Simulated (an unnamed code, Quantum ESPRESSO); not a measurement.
# 1T-MgF2, 1 layer in a field-effect set-up, part 7 of 8

Aim: where the induced charge goes and how the bands change when 1T-MgF2, 1 layer is doped by a gate.

Quantum ESPRESSO 7.5; plane-wave DFT, LDA, GBRV ultrasoft pseudopotentials; geometry by the unnamed code with PAW datasets.

So far. Step 21 (Projections on atomic orbitals): The atomic orbitals miss 0.5 % of the occupied states; for empty states the projections can miss much more. Step 21 (Projections on atomic orbitals): On so few k points the sharp peaks and dips of the DOS are largely sampling.

### Step 22. Ground state, with conv_thr = 1e-06

How much does a setting matter? One run is repeated with a change.

Input file g1.w0.in:

```
&control
  prefix = 'g1.w0'
  outdir = './out'
  pseudo_dir = './pseudo'
  calculation = 'scf'
  tprnfor = .true.
  tefield = .true.
  dipfield = .true.
  gate = .true.
/
&system
  ibrav = 0
  nat = 3
  ntyp = 2
  ecutwfc = 40
  ecutrho = 200
  occupations = 'smearing'
  smearing = 'fd'
  degauss = 0.004
  edir = 3
  emaxpos = 0.231812
  eopreg = 0.01
  eamp = 0.0
  zgate = 0.243812
  block = .true.
  block_1 = 0.159739
  block_2 = 0.327885
  block_height = 2.0
  tot_charge = 0.0166
  nbnd = 18
/
&electrons
  conv_thr = 1e-06
  mixing_beta = 0.4
  electron_maxstep = 120
  mixing_mode = 'local-TF'
/
ATOMIC_SPECIES
  F   18.9984  f_lda_v1.4.uspp.F.UPF
  Mg  24.3050  mg_lda_v1.4.uspp.F.UPF
CELL_PARAMETERS angstrom
  3.10897966764449 0.00000000000000 -0.00000000000000
  -1.55448983382225 2.69245537202943 0.00000000000000
  -0.00000000000000 0.00000000000000 23.78885438200000
ATOMIC_POSITIONS crystal
  F   0.666666666667 0.333333333333 0.460363033440
  Mg  -0.000000000000 0.000000000000 0.499999999119
  F   0.333333333333 0.666666666667 0.539636967441
K_POINTS automatic
  12 12 1 0 0 0
```

Command:

```sh
$ OMP_NUM_THREADS=1 mpirun -n 4 pw.x -nk 4 -in g1.w0.in > g1.w0.out
```

Output:

```text
[banner, memory and clock lines left out]
Program PWSCF v.7.5 starts
[citation notice left out]

[...]
Message from routine setup:
[...]
bravais-lattice index     =            0
     lattice parameter (alat)  =       5.8751  a.u.
     unit-cell volume          =    1343.8058 (a.u.)^3
     number of atoms/cell      =            3
     number of atomic types    =            2
     number of electrons       =        23.98
     number of Kohn-Sham states=           18
     kinetic-energy cutoff     =      40.0000  Ry
     charge density cutoff     =     200.0000  Ry
     scf convergence threshold =      1.0E-06
     mixing beta               =       0.4000
     number of iterations used =            8  local-TF  mixing
     Exchange-correlation=  SLA  PZ   NOGX NOGC
                           (   1   1   0   0   0   0   0)

[...]
PseudoPot. # 1 for F  read from file:
     ./pseudo/f_lda_v1.4.uspp.F.UPF
     Pseudo is Ultrasoft, Zval =  7.0
     Generated by new atomic code, or converted to UPF format
     Using radial grid of  799 points,  4 beta functions with:
                l(1) =   0
                l(2) =   0
                l(3) =   1
                l(4) =   1
     Q(r) pseudized with  8 coefficients,  rinner =    0.950   0.950   0.950

     PseudoPot. # 2 for Mg read from file:
     ./pseudo/mg_lda_v1.4.uspp.F.UPF
     Pseudo is Ultrasoft, Zval = 10.0
     Generated by new atomic code, or converted to UPF format
     Using radial grid of  821 points,  7 beta functions with:
                l(1) =   0
                l(2) =   0
                l(3) =   0
                l(4) =   1
                l(5) =   1
                l(6) =   2
                l(7) =   2
     Q(r) pseudized with  8 coefficients,  rinner =    1.200   1.200   1.200
                                                       1.200   1.200

     atomic species   valence    mass     pseudopotential
     F                 7.00    18.99840     F ( 1.00)
     Mg               10.00    24.30500     Mg( 1.00)

      6 Sym. Ops. (no inversion) found

                                    s                        frac. trans.

      isym =  1     identity

 cryst.   s( 1) = (     1          0          0      )
                  (     0          1          0      )
                  (     0          0          1      )

 cart.    s( 1) = (  1.0000000  0.0000000  0.0000000 )
                  (  0.0000000  1.0000000  0.0000000 )
                  (  0.0000000  0.0000000  1.0000000 )

      isym =  2     120 deg rotation - cryst. axis [0,0,1]

 cryst.   s( 2) = (     0          1          0      )
                  (    -1         -1          0      )
                  (     0          0          1      )

 cart.    s( 2) = ( -0.5000000 -0.8660254  0.0000000 )
                  (  0.8660254 -0.5000000  0.0000000 )
                  (  0.0000000  0.0000000  1.0000000 )

      isym =  3     120 deg rotation - cryst. axis [0,0,-1]

 cryst.   s( 3) = (    -1         -1          0      )
                  (     1          0          0      )
                  (     0          0          1      )

 cart.    s( 3) = ( -0.5000000  0.8660254  0.0000000 )
                  ( -0.8660254 -0.5000000  0.0000000 )
                  (  0.0000000  0.0000000  1.0000000 )

      isym =  4     inv. 180 deg rotation - cart. axis [1,0,0]

 cryst.   s( 4) = (    -1          0          0      )
                  (     1          1          0      )
                  (     0          0          1      )

 cart.    s( 4) = ( -1.0000000 -0.0000000  0.0000000 )
                  (  0.0000000  1.0000000  0.0000000 )
                  (  0.0000000  0.0000000  1.0000000 )

      isym =  5     inv. 180 deg rotation - cryst. axis [0,1,0]

 cryst.   s( 5) = (     1          1          0      )
                  (     0         -1          0      )
                  (     0          0          1      )

 cart.    s( 5) = (  0.5000000  0.8660254  0.0000000 )
                  (  0.8660254 -0.5000000  0.0000000 )
                  (  0.0000000  0.0000000  1.0000000 )

      isym =  6     inv. 180 deg rotation - cryst. axis [1,1,0]

 cryst.   s( 6) = (     0         -1          0      )
                  (    -1          0          0      )
                  (     0          0          1      )

 cart.    s( 6) = (  0.5000000 -0.8660254  0.0000000 )
                  ( -0.8660254 -0.5000000  0.0000000 )
                  (  0.0000000  0.0000000  1.0000000 )

[...]
number of k points=    19  Fermi-Dirac smearing, width (Ry)=  0.0040
[...]
Dense  grid:    64085 G-vectors     FFT dimensions: (  27,  27, 216)

     Smooth grid:    45907 G-vectors     FFT dimensions: (  24,  24, 192)

     Adding charged plate to compensate the charge of the system - add_gatefield
     see PRB 89, 245406 (2014), works only for 2D systems perpendicular to z
                                i.e. 3rd lattice vector is (0,0,c)

        prefactor of the potential in [Ha a.u.]:     0.003489
               position of the gate within cell:     0.24381
         ion-gate + gate-gate contribution to the total energy:     1.428662
                         gate-gate contribution:     0.000434

        Adding potential to prevent charge spilling into region of the gate
        Potential is linearly increased and decreased within the first/last eopreg of block_size
[...]
------------------
[...]
negative rho (up, down):  5.028E-06 0.000E+00

[...]
Dipole                0.0661 Ry au,          0.1680 Debye
[...]
total energy              =    -221.34478084 Ry
     estimated scf accuracy    <       0.00055957 Ry

     iteration #  6     ecut=    40.00 Ry     beta= 0.40
[...]
[...]
------------------
[...]
negative rho (up, down):  2.929E-04 0.000E+00

[...]
Dipole                0.0877 Ry au,          0.2229 Debye
[...]
total energy              =    -221.34478571 Ry
     estimated scf accuracy    <       0.00017767 Ry

[...]
iteration #  9     ecut=    40.00 Ry     beta= 0.40
[...]
[...]
------------------
[...]
negative rho (up, down):  2.702E-04 0.000E+00

[...]
Dipole                0.1597 Ry au,          0.4058 Debye
[...]
total energy              =    -221.34473742 Ry
     estimated scf accuracy    <       0.00001472 Ry

     iteration # 10     ecut=    40.00 Ry     beta= 0.40
[...]
[...]
------------------
[...]
negative rho (up, down):  2.603E-04 0.000E+00

[...]
Dipole                0.1592 Ry au,          0.4046 Debye
[...]
total energy              =    -221.34473692 Ry
     estimated scf accuracy    <       0.00000603 Ry

     iteration # 11     ecut=    40.00 Ry     beta= 0.40
[...]
[...]
------------------
[...]
negative rho (up, down):  2.855E-04 0.000E+00

[...]
Dipole                0.1584 Ry au,          0.4026 Debye
[...]
total energy              =    -221.34473744 Ry
     estimated scf accuracy    <       0.00000150 Ry

     iteration # 12     ecut=    40.00 Ry     beta= 0.40
[...]
[...]
------------------
[...]
negative rho (up, down):  3.095E-04 0.000E+00

[...]
Dipole                0.1574 Ry au,          0.4001 Debye
[...]
End of self-consistent calculation

          k = 0.0000 0.0000 0.0000 (  5689 PWs)   bands (ev):

   -78.2936 -45.7511 -45.7169 -45.7169 -28.1288 -27.2397 -10.2972  -9.3880
    -9.3880  -8.7183  -8.7183  -8.5637  -0.9770   0.9911   1.5751   2.1131
     2.8886   3.9224

     occupation numbers
     1.0000   1.0000   1.0000   1.0000   1.0000   1.0000   1.0000   1.0000
     1.0000   1.0000   1.0000   0.9997   0.0000   0.0000   0.0000   0.0000
     0.0000   0.0000

          k = 0.0000 0.0962 0.0000 (  5669 PWs)   bands (ev):

   -78.2933 -45.7504 -45.7205 -45.7176 -28.0979 -27.2409 -10.2925  -9.5557
    -9.4136  -8.8243  -8.7308  -8.4818  -0.7372   1.1382   1.7204   2.2604
     3.0342   4.0600

     occupation numbers
     1.0000   1.0000   1.0000   1.0000   1.0000   1.0000   1.0000   1.0000
     1.0000   1.0000   1.0000   0.9987   0.0000   0.0000   0.0000   0.0000
     0.0000   0.0000

[...]
the Fermi energy is    -8.1205 ev

!    total energy              =    -221.34473767 Ry
     estimated scf accuracy    <       0.00000012 Ry
     smearing contrib. (-TS)   =      -0.00035040 Ry
     internal energy E=F+TS    =    -221.34438726 Ry

     The total energy is F=E-TS. E is the sum of the following terms:
     one-electron contribution =   -1538.62313364 Ry
     hartree contribution      =     767.77887216 Ry
     xc contribution           =     -34.90439503 Ry
     ewald contribution        =     582.97537518 Ry
     electric field correction =       0.00023176 Ry
     gate field correction     =       1.42866230 Ry

     convergence has been achieved in  12 iterations

     Forces acting on atoms (cartesian axes, Ry/au):

     atom    1 type  1   force =     0.00000000    0.00000000    0.02440053
     atom    2 type  2   force =     0.00000000    0.00000000   -0.00599975
     atom    3 type  1   force =     0.00000000    0.00000000   -0.01840079
     The non-local contrib.  to forces
     atom    1 type  1   force =     0.00000000    0.00000000    0.84676207
     atom    2 type  2   force =     0.00000000   -0.00000000    0.01693806
     atom    3 type  1   force =    -0.00000000   -0.00000000   -0.79636417
     The ionic contribution  to forces
     atom    1 type  1   force =    -0.00000000    0.00000000  -36.49202416
     atom    2 type  2   force =     0.00000000   -0.00000000   -0.00000070
     atom    3 type  1   force =     0.00000000   -0.00000000   36.49202486
     The local contribution  to forces
     atom    1 type  1   force =    -0.00000000    0.00000000   35.71854298
     atom    2 type  2   force =     0.00000000    0.00000000    0.04148186
     atom    3 type  1   force =     0.00000000   -0.00000000  -35.67354656
     The core correction contribution to forces
     atom    1 type  1   force =     0.00000000    0.00000000    0.00000000
     atom    2 type  2   force =     0.00000000    0.00000000    0.00000000
     atom    3 type  1   force =     0.00000000    0.00000000    0.00000000
     The Hubbard contrib.    to forces
     atom    1 type  1   force =     0.00000000    0.00000000    0.00000000
     atom    2 type  2   force =     0.00000000    0.00000000    0.00000000
     atom    3 type  1   force =     0.00000000    0.00000000    0.00000000
     The SCF correction term to forces
     atom    1 type  1   force =     0.00000001   -0.00000000   -0.00078157
     atom    2 type  2   force =    -0.00000000   -0.00000000   -0.00115106
     atom    3 type  1   force =    -0.00000000    0.00000000   -0.00016098

     Gate contribution to forces:
     atom    1 type  1   force =    -0.00000000   -0.00000000   -0.02769215
     atom    2 type  2   force =    -0.00000000   -0.00000000   -0.03402819
     atom    3 type  1   force =    -0.00000000   -0.00000000   -0.01994732

     Total force =     0.031144     Total SCF correction =     0.001401

[...]
```

The Fermi energy comes to -8.120 eV against -8.121 eV, on pw.x's own zeros, which move with the slab's dipole; no bands were compared.

(Part 7 of 8 ends here.)

[Logs are printed without paths, hosts, clocks, repeated set-up lines and the standing remarks that a program may print on its own settings, such as how far it seeks lower states.]

[Hosts, paths, dates, database ids (printed as entryN), source tags and the programs' standing remarks are cut or masked in the printed files.]

[Maps of the electrostatic potential energy from the unnamed code leave out the sawtooth potential of an applied field or a dipole correction, so their vacuum need not be flat; planar profiles and work functions include it.]
